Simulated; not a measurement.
The compound is PtCl2 (1T sheet).

The cell holds 3 atoms: 1 Pt and 2 Cl. Its edges and angles: a = 3.621 Å, b = 3.621 Å, c = 30.182 Å, α = 90.0°, β = 90.0°, γ = 120.0°. Vacuum lies along c.

```
Pt Cl
1.0
     0.00000   -2.56077    2.56077
     2.56077    0.00000   -2.56077
    17.42583   17.42583   17.42583
Pt Cl
1 2
Cartesian
  5.5400 5.5400 5.5400
  7.9944 5.4337 5.4337
  5.6464 3.0856 5.6464
```

The structure was relaxed with LDA. The structure was generated from a model, not taken from a measurement. The runs that relaxed it are not among those shown. The program's search for lower electronic states was switched off, so nothing shows that the state found is the lowest. Spin-orbit coupling is left out unless a run names it. PAW set soft_2, made with PBE.

A constrained-RPA run (non-magnetic LDA; Pt eg, bands v1 to c1, 6×6×1 mesh, medium accuracy) builds 2 functions on bands 0.71 eV wide, with 2.0 electrons in the window. The bare on-site interaction is 9.2 eV and the bare J 0.46 eV.

Question: Estimate U, U′ and J.

On the Pt eg shell, U = 2.91 eV (32 % of the bare value), U′ = 2.42 eV, J = 0.25 eV.

The parent state is non-magnetic and the interaction static (zero frequency); U depends on the window and the orbitals, so it belongs to this model alone. Spin-orbit coupling, which is strong for atoms this heavy, is left out.

Cost of the run (SCF and constrained RPA, LDA, PtCl2, 3 atoms, k-mesh 6×6×1, cutoff 420 eV, screening k-mesh 6×6×1): 2.2 min of wall time on 4 threads of Arm Neoverse V1, shared host.

[Paths, hosts, dates, memory and timing lines, banners, echoed tables and standing remarks are left out of the program output.]

[Logs are printed without paths, hosts, clocks, repeated set-up lines and the standing remarks that a program may print on its own settings, such as how far it seeks lower states.]

[Runs of the session that timed out or met a known fault of the program may be left out.]

[Hosts, paths, dates, database ids (printed as entryN), source tags and the programs' standing remarks are cut or masked in the printed files.]
